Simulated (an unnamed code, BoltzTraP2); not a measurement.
# Carriers in Cu3SeI (invented, antiperovskite type), part 4 of 4

Aim: where do the bands of Cu3SeI (invented, antiperovskite type) have their extrema, how heavy are electrons and holes, and what Seebeck coefficient follows?

unnamed code; DFT PBEsol, scalar-relativistic, plane waves, PAW.

So far, gap on the ground-state mesh (eV): 0.414 in steps 3, 4, 5 and 9.

### Step 11. The same bands in BoltzTraP2

A public code on the same bands checks the own sums.

This step: DFT PBEsol, scalar-relativistic, plane waves, PAW; rigid bands, constant relaxation time (BoltzTraP2 26.3.1).

Run with:

```bash
> btp2 -vv -n 4 interpolate -m 5 -e -0.1 -E 0.1 boltztrap.boltztrap
> btp2 -vv -n 4 integrate interpolation.bt2 250:800:250
```

Numbers of over 12 decimals in the logs are rounded to 6 here.

The log of the run:

```text
[... loader messages cut ...]
INFO    │ successfully loaded a VASP calculation
INFO    │ Fermi energy: 0.398636
INFO    │ Number of independent second-order linear response tensors: 1
INFO    │ Nvalence (before BANDANA) = 90.0
INFO    │ BANDANA output
INFO    │ 30 0.290387 0.307533 True
INFO    │ 31 0.297771 0.309400 True
INFO    │ 32 0.300153 0.315287 True
INFO    │ 33 0.306124 0.315287 True
INFO    │ 34 0.306950 0.316418 True
INFO    │ 35 0.311329 0.322883 True
INFO    │ 36 0.315618 0.324031 True
INFO    │ 37 0.321432 0.326919 True
INFO    │ 38 0.323005 0.328906 True
INFO    │ 39 0.323086 0.332193 True
INFO    │ 40 0.323086 0.337593 True
INFO    │ 41 0.328859 0.355325 True
INFO    │ 42 0.328859 0.368016 True
INFO    │ 43 0.328859 0.391034 True
INFO    │ 44 0.333409 0.391034 True
INFO    │ 45 0.406232 0.573405 True
INFO    │ 46 0.426874 0.573405 True
INFO    │ 47 0.427573 0.573405 True
INFO    │ Nvalence (after BANDANA chops off low and high lying bands) = 30.0
INFO    │ there are 84 irreducible k points in the input
INFO    │ 420 irreducible k points have been requested
INFO    │ 48 unique rotations
INFO    │ 20160 total k points in the sphere
INFO    │ 567 irreducible k points have been generated
INFO    │ the interpolation took 0.0592 s
INFO    │ about to save the results to <dir>
INFO    │ saving the results took 0.0596 s
INFO    │ successfully loaded a BT2 calculation
INFO    │ Fermi energy: 0.398636
INFO    │ sucessfully loaded interpolation.bt2
INFO    │ rebuilding the bands took 0.298 s
INFO    │ computing the DOS took 0.27 s
INFO    │ smoothing the DOS took 0.000532 s
INFO    │ Temperatures: [250. 500. 750.]
INFO    │ Fermi level from DFT: 0.398636
INFO    │ Refined Fermi level: 0.398708
INFO    │ Intrinsic chemical potential for each T: [0.39870774 0.39870774 0.40185419]
INFO    │ Chemical potentials: [0.3122251  0.31262091 0.31301671 0.31341251 0.31380831
```

It took 3.6 s on 4 threads of Intel Xeon Platinum 8488C (Sapphire Rapids), shared host; peak memory 0.84 GiB; 4.4 s of CPU time.

Resolved: 1.6 or more steps of the interpolation mesh to the thermal or Fermi wavevector, and some 400 points in the thermal shell; interpolated between the rows of .condtens and .halltens to the stated doping; x, y and z agree. Transport, by row:

```
T (K)  doping (cm^-3, + holes)  mu - E_VBM (eV)  S x (uV/K)  sigma/tau x (1/(Ω m s))  kappa_e/tau x (W/(m K s))  R_H xyz, B along z (cm³/C)  resolved by the mesh
  250                 -1.00e21           0.9501        -4.1                  7.45e19                    4.40e14                    -0.00602                    no
  250                 -3.00e20           0.6881       -12.4                  2.89e19                    1.51e14                     -0.0185                    no
  250                 -1.00e20           0.5641       -85.8                  9.83e18                    6.45e13                     -0.0598                    no
  250                 -3.00e19           0.4815       -98.7                  3.57e18                    1.85e13                      -0.191                    no
  250                 -1.00e19           0.4392      -189.2                  1.31e18                    4.99e12                      -0.537                    no
  250                 -1.00e18            0.379      -389.1                  1.21e17                    4.92e11                       -6.13                    no
  250                  1.00e18           0.0788       542.8                  5.17e16                    3.07e11                        6.43                    no
  250                  1.00e19            0.028       350.1                  5.04e17                    3.02e12                       0.643                    no
  250                  3.00e19           0.0018       266.3                  1.45e18                    8.76e12                       0.212                    no
  250                  1.00e20          -0.0319       187.1                  4.47e18                    2.71e13                      0.0609                    no
  250                  3.00e20          -0.0723       131.6                  1.19e19                    8.06e13                      0.0188                    no
  250                  1.00e21          -0.1305         109                  3.41e19                    2.24e14                     0.00433                    no
  500                 -1.00e21           0.9406       -36.7                  7.48e19                    1.04e15                    -0.00583                    no
  500                 -3.00e20           0.6837       -62.6                  2.77e19                    3.39e14                     -0.0186                    no
  500                 -1.00e20           0.5495      -124.1                  1.04e19                    1.09e14                     -0.0553                    no
  500                 -3.00e19           0.4567      -192.9                  3.28e18                    3.52e13                      -0.193                    no
  500                 -1.00e19           0.3962      -276.1                  1.14e18                    1.20e13                      -0.574                    no
  500                 -1.00e18           0.2983      -390.2                  1.44e17                    7.31e12                        -4.3                    no
  500                  1.00e18            0.219       265.9                  6.78e16                    1.35e13                        -1.1                   yes
  500                  1.00e19           0.1271       509.3                  3.79e17                    6.97e12                       0.504                   yes
  500                  3.00e19            0.079       425.3                  1.12e18                    1.46e13                       0.172                   yes
  500                  1.00e20           0.0242       329.9                  3.65e18                    4.48e13                      0.0499                   yes
  500                  3.00e20          -0.0303       251.5                  1.05e19                    1.23e14                      0.0152                   yes
  500                  1.00e21          -0.1003       179.7                  3.20e19                    3.37e14                      0.0035                   yes
  750                 -1.00e21            0.925         -62                  7.62e19                    1.53e15                    -0.00558                   yes
  750                 -3.00e20           0.6715       -98.7                  2.76e19                    4.69e14                     -0.0182                    no
  750                 -1.00e20           0.5265      -162.9                  1.01e19                    1.59e14                     -0.0551                    no
  750                 -3.00e19           0.4187      -239.5                  3.24e18                    7.06e13                      -0.181                   yes
  750                 -1.00e19           0.3504      -264.6                  1.38e18                    7.82e13                      -0.408                    no
  750                 -1.00e18           0.3005      -173.4                  8.01e17                    1.16e14                      -0.577                    no
  750                  1.00e18           0.2876      -116.8                  7.26e17                    1.26e14                      -0.566                    no
  750                  1.00e19            0.241         168                  6.66e17                    1.37e14                      -0.249                   yes
  750                  3.00e19           0.1819       401.9                  1.10e18                    9.33e13                      0.0466                   yes
  750                  1.00e20           0.1045       393.4                  3.21e18                    7.05e13                      0.0347                   yes
  750                  3.00e20           0.0295       313.6                  9.34e18                    1.34e14                      0.0116                   yes
  750                  1.00e21          -0.0611         223                  2.96e19                    3.76e14                     0.00284                   yes
```

### Step 12. Results

```yaml
gap: 0.414 eV, direct
valence_band_maximum: M
conduction_band_minimum: M
electron_masses_m: 0.14, 0.251, 0.251
electron_valleys: 3
hole_valleys: 3
hole_masses_along_100_from_the_top_branch_down_m: 0.517, 0.517
hole_masses_along_111_from_the_top_branch_down_m: 0.914, 0.217
seebeck_coefficient_at_300_k_n_type_1e19_cm_minus3_x_y_z: -208, -208, -208 µV/K
seebeck_coefficient_at_300_k_p_type_1e19_cm_minus3_x_y_z: 394, 394, 394 µV/K
```

What this shows: Cu3SeI (invented, antiperovskite type) has a direct gap of 0.41 eV at this level, from M to M, with conductivity masses of 0.20 mₑ (from the curvature) for electrons and 0.61 mₑ (thermal average) for holes. The conduction valley is anisotropic: its heaviest mass is 1.8 times its lightest. The valence top is 2-fold degenerate, so holes have several branches whose masses depend on direction. At 1e20 cm⁻³ and 300 K the power factor over τ is larger for holes, by a factor of 3.6; equal relaxation times are assumed, which favours heavy bands. At low doping and high temperature, carriers excited across this gap cut the Seebeck coefficient and raise the Lorenz number. Between 1e17 and 1e18 cm⁻³ the Seebeck coefficient of electrons falls by 193 µV/K, the (k/e) ln 10 = 198 µV/K a decade of a non-degenerate gas. At 300 K and 1e18 cm⁻³ the holes give a Lorenz number of 2.53e-8 V²/K², against 1.86e-8 for one parabolic band: non-parabolic or further bands raise it, and so does an edge that the interpolation resolves poorly, so the value is rough. Semilocal functionals usually give gaps that are too small, and light masses that are too light along with them. Spin–orbit coupling is left out, which can shift and split bands of the heavier elements. The structure was built on a prototype and is not known to exist; its stability against other structures was not tested. A zone-centre mode is imaginary: this structure is unstable and would distort.

[Launcher and loader lines and one remark on files are left out of these logs.]

[Logs are printed without paths, hosts, clocks, repeated set-up lines and the standing remarks that a program may print on its own settings, such as how far it seeks lower states.]

[Hosts, paths, dates, database ids (printed as entryN), source tags and the programs' standing remarks are cut or masked in the printed files.]
